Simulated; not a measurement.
Records of electronic-structure calculations.

```json
{"subject": "Surface bands of Si(111)-(1x1)-Sb, top site, H below", "lattice_ang": [[3.8396, 0.0, 0.0], [-1.9198, 3.3252, 0.0], [0.0, 0.0, 35.3238]], "atoms": [["H", 0.0, 0.0, 0.2546], ["Si", 0.0, 0.0, 0.2973], ["Si", 0.6667, 0.3333, 0.3194], ["Si", 0.6667, 0.3333, 0.386], ["Si", 0.3333, 0.6667, 0.4082], ["Si", 0.3333, 0.6667, 0.4748], ["Si", 0.0, 0.0, 0.497], ["Si", 0.0, 1.0, 0.5636], ["Si", 0.6667, 0.3333, 0.5858], ["Si", 0.6667, 0.3333, 0.6525], ["Si", 0.3333, 0.6667, 0.6752], ["Sb", 0.3333, 0.6667, 0.7476]], "method": "plane-wave DFT, PBEsol, built-in PAW (and 2 further levels or steps)", "program": "unnamed code", "settings_of_one_run": "cutoff 420 eV, 12×12×1 k-mesh, smearing width 0.05 eV, surface Si(111)-(1x1)-Sb, top site, H below", "cost": "5 runs, 12 min in all on 4 threads of Arm Neoverse V2, shared host (the runs of this entry)", "notes": "The program’s warnings: xc potential rough in thin density. The in-plane lattice is held at a typed value, so part of the relaxation answers the strain against the functional’s own lattice constant. Image-potential states are missing at this level, since the potential falls off too fast in the vacuum.", "results": {"work_function_upper_face": "4.55 eV", "work_function_lower_face": "4.58 eV", "largest_split_over_2k_that_stays_linear_in_k": "0.233 eV Å", "surface_weighted_level_nearest_the_fermi_level_at_k": "-1.37 eV", "surface_weighted_level_nearest_the_fermi_level_at_m": "1.14 eV"}}
```

[Logs are printed without paths, hosts, clocks, repeated set-up lines and the standing remarks that a program may print on its own settings, such as how far it seeks lower states.]

[Hosts, paths, dates, database ids (printed as entryN), source tags and the programs' standing remarks are cut or masked in the printed files.]

[Maps of the electrostatic potential energy from the program leave out the sawtooth potential of an applied field or a dipole correction, so their vacuum need not be flat; planar profiles and work functions include it.]
